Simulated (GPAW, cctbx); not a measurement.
# How far are the atoms of CdAg from free atoms?

Question: by how much does bonding change the X-ray structure factors of CdAg, and what does a routine refinement make of it?

The structure was built from the caesium chloride structure type, with a starting volume within about 10 % of a database entry's, and then relaxed; it need not be the stable form. All numbers below are calculated.

**1. Relax the structure**

The density hangs on the geometry, so cell and atoms are relaxed first, with the symmetry held. The cutoff is set higher than for the density because stress converges slowly with plane waves.

Settings: GPAW 26.7.0, PBE, 570 eV, 6×6×6 k-points, Fermi–Dirac width 0.1 eV, BFGS to 0.03 eV/Å.

```text
cell
1.0
     3.429818157    0.000000000    0.000000000
     0.000000000    3.429818157    0.000000000
     0.000000000    0.000000000    3.429818157
Cd Ag
1 1
Direct
0.000000000 0.000000000 0.000000000
0.500000000 0.500000000 0.500000000
```

```console
$ OMP_NUM_THREADS=1 gpaw python run.py > gpaw.log
```

```text
BFGS:    0       -3.877964        0.312830
BFGS:    1       -3.881718        0.260363
BFGS:    2       -3.889440        0.018791
cell  3.3844 3.3844 3.3844  90.00 90.00 90.00
volume 38.766 A^3, largest force 0.000 eV/A, largest stress 0.16 GPa
```

After 2 steps the volume has changed by -3.9 % and the energy by -0.011 eV; the largest stress left is 0.16 GPa. It took 40 s on 1 core of Intel(R) Xeon(R) Processor @ 2.80GHz (Skylake/Cascade Lake) (shared host), peak memory 0.18 GiB.

Relaxed structure: Pm-3m (no. 221), a = 3.3844 Å, b = 3.3844 Å, c = 3.3844 Å, α = 90.00°, β = 90.00°, γ = 90.00°.

| atom | mult. | x | y | z |
| --- | --- | --- | --- | --- |
| Cd1 | 1 | 0 | 0 | 0 |
| Ag1 | 1 | 1/2 | 1/2 | 1/2 |

**2. The all-electron density**

X-rays see the whole electron density, so the PAW density is rebuilt with its core regions. Subtracting spherical free atoms from the same code cancels the cores and leaves the deformation density Δρ, the part due to bonding.

Settings: PBE, 450 eV, 7×7×7 k-points, Fermi–Dirac width 0.1 eV; primitive cell of 2 atoms.

```console
$ OMP_NUM_THREADS=1 gpaw python run.py > gpaw.log
```

```text
|iter:   1|       0s |   -4.204352 | -0.62 |       |
|iter:   2|       1s |   -4.133678 | -2.66 | -1.34 |
|iter:   3|       3s |   -3.914245 | -2.10 | -1.39 |
...
|iter:   7|       9s |   -3.909323c| -6.88 | -3.76 |
|iter:   8|      11s |   -3.909323c| -7.35 | -4.14c|
|iter:   9|      12s |   -3.909323c| -8.19c| -4.94c|
```

```text
grid (36, 36, 36)  electrons 95.000  moved by bonding 0.428 e
deformation density beyond 0.5 A of the nuclei: max 0.025, min -0.091 e/A^3
atom        x       y       z   Voronoi charge  moment
Cd1    0.0000  0.0000  0.0000      0.059       0.00
Ag2    0.5000  0.5000  0.5000     -0.059       0.00
mean inner potential of superposed free atoms 21.572 V
total magnetic moment 0.000 muB
```

Deformation density in a plane through the shortest contact of the Cd atom at the origin, in 0.01 e/Å³ (clipped at ±99); x from -1.6 to 4.5 Å, y from 2.4 down to -2.4 Å:

```text
  3  -6   0   2  -2  -7   .   1  -6   1   2  -2  -4   .   .  -5
 -6  -3   1   2   1  -4  -6  -5  -1   2   2   0  -4  -6  -6  -4
 -1   0   2   2   2   2   1   1   2   2   2   2   1   0  -1   0
  2   2   1   0   0   1   2   2   2   2   2   1   2   2   2   2
  2   1  -2  -6  -6  -5  -1   2   2   1  -4  -6  -5   1   2   2
  2   0  -6   1   .  -2  -5   1   2  -3  -3   .  -8  -5   2   1
  2   0  -6   .   .   .  -6   1   2  -5   .   .   .  -6   2   1
  2   0  -6   0   .   0  -5   1   2  -3  -7   .  -2  -5   2   1
  2   1  -1  -6  -6  -5  -1   1   2   1  -4  -6  -4   0   2   2
  2   2   2   1   0   0   1   2   2   2   2   1   1   2   2   2
  2   1   1   2   2   2   1   0  -1   0   1   2   2   2   2   1
 -2  -5  -6  -3   2   2   0  -3  -6  -6  -5   0   2   2   0  -5
 -6   .   .  -6   0   2  -1  -6   4   .  -3  -3   1   2  -5  -1
```

Atoms in or within 0.15 Å of the plane: Cd (0.0, 0.0), Ag (2.9, 0.0) Å. Dots mark points within about 0.45 Å of a nucleus; large values next to them are atomic features.

Ag gains most (-0.06 e) and Cd loses most (+0.06 e), as electronegativity suggests. Along the shortest contact from the Cd atom at the map's origin, Cd–Ag at 2.93 Å, Δρ is +0.02 e/Å³ at the midpoint and highest, +0.02, 1.55 Å from Cd (points within 0.5 Å of a nucleus left out): little piles up between the atoms, as is usual in a metallic crystal, which this run finds. At the midpoints of other shortest contacts it is +0.01 (Cd–Cd, 3.38 Å) and +0.02 (Ag–Ag, 3.38 Å) e/Å³. Point values carry grid noise of about 0.01 e/Å³. The run needed 9 iterations, 23 s.

**3. From the density to structure factors**

The Fourier components of Δρ, added to those of the free atoms, give the static X-ray structure factors; the Mott–Bethe relation turns them into the Fourier components V of the potential that fast electrons feel.

```text
static structure factors of the conventional cell: F in electrons, V (Mott-Bethe) in volts
   h  k  l      d  |F| table  |F| free   |F| DFT   change   |V| free  |V| DFT  change %
   0  1  0  3.3844     0.767     0.819     0.811   -0.009     0.245    0.257      4.9
   0  1  1  2.3931    76.016    75.892    75.662   -0.231    12.939   13.095      1.2
   1  1  1  1.9540     0.819     0.818     0.893    0.075     0.082    0.048    -41.4
   0  2  0  1.6922    66.147    66.062    66.048   -0.014     9.798    9.802      0.0
   0  2  1  1.5135     0.827     0.807     0.853    0.046     0.052    0.040    -23.8
   1  2  1  1.3817    59.533    59.515    59.589    0.074     8.010    7.993     -0.2
   0  2  2  1.1966    54.727    54.768    54.843    0.074     6.811    6.798     -0.2
   1  2  2  1.1281     0.699     0.684     0.687    0.003     0.048    0.047     -0.9
   0  3  0  1.1281     0.699     0.684     0.681   -0.003     0.048    0.048      1.0
   0  3  1  1.0702    51.080    51.160    51.212    0.052     5.937    5.930     -0.1
   1  3  1  1.0204     0.620     0.613     0.605   -0.008     0.048    0.049      2.2
   2  2  2  0.9770    48.231    48.324    48.342    0.018     5.268    5.266     -0.0
   0  3  2  0.9387     0.549     0.549     0.539   -0.010     0.047    0.048      2.3
   1  3  2  0.9045    45.949    46.032    46.041    0.009     4.737    4.736     -0.0
```

The largest X-ray change is -0.23 e on 011, 0.3 % of |F|. For electrons V goes as (Z − F)/g², so a change of F counts against Z − F, which is small at low angle and wherever the atoms' terms cancel: |V| of 010 moves by +4.9 % (0.24 to 0.26 V) against -1.1 % in |F|. The last three rows change by 0.02 e or less, against 0.23 e at the top: the effect is concentrated at low angle. The tabulated Hartree–Fock atoms differ from the free DFT atoms by up to 0.12 e, so the choice of reference atom matters too.

**4. Refining ordinary atoms against data with bonding**

Routine crystallography fits spherical atoms. To see the bias, intensities are simulated from tabulated atoms plus the DFT change ΔF, so that bonding alone can misfit (1308 reflections of the full sphere, merged to the counts below, to 0.5 Å, 1.5 % proportional noise plus counting noise, assumed isotropic U as listed, Δρ smeared by the mean U) and refined with cctbx over different ranges.

| range | data | R1 | GooF | U Cd1 (true 0.0086) | U Ag1 (true 0.0087) | largest shift (Å) | Δρ max, min (e/Å³) |
| --- | --- | --- | --- | --- | --- | --- | --- |
| all data | 53 | 0.0026 | 0.84 | 0.0086 | 0.0087 | 0.0000 | 0.18, -0.19 |
| low resolution, d > 0.84 | 15 | 0.0026 | 0.89 | 0.0086 | 0.0087 | 0.0000 | 0.12, -0.06 |
| high order, d < 0.75 | 32 | 0.0024 | 0.79 | 0.0087 | 0.0088 | 0.0000 | 0.09, -0.17 |
| occupancies free, d > 0.7 | 23 | 0.0026 | 0.95 | 0.0086 | 0.0087 | 0.0000 | 0.13, -0.11 |

With all data GooF is 0.84, so at this noise the bonding hardly shows; the top residual peak, near noise level, lies 1.69 Å from Cd and 1.69 Å from Cd, between them. No U is off by more than 3 s.u. at low resolution. Symmetry fixes every coordinate, so the shifts are zero by construction. With Cd1 held at 1 and the scale free, the other occupancies refine to Ag1 0.999(0.001), within three s.u. of full.

**5. Answer**

Bonding moves 0.43 e in the primitive cell of CdAg and changes the structure factors of the conventional cell in the table above by at most 0.23 e (011, 0.3 %). The shortest bond, Cd–Ag, has Δρ = +0.02 e/Å³ at its midpoint, with no localised bond charge. With all data GooF is 0.84, so at this noise the bonding hardly shows. Limits: static density, frozen cores, no spin–orbit coupling.

[Outputs are excerpts: Python notices, other lines and further rows are left out; steps that failed or that the build refused (PBEsol, TPSS) are not shown.]

[Logs are printed without paths, hosts, clocks, repeated set-up lines and the standing remarks that a program may print on its own settings, such as how far it seeks lower states.]
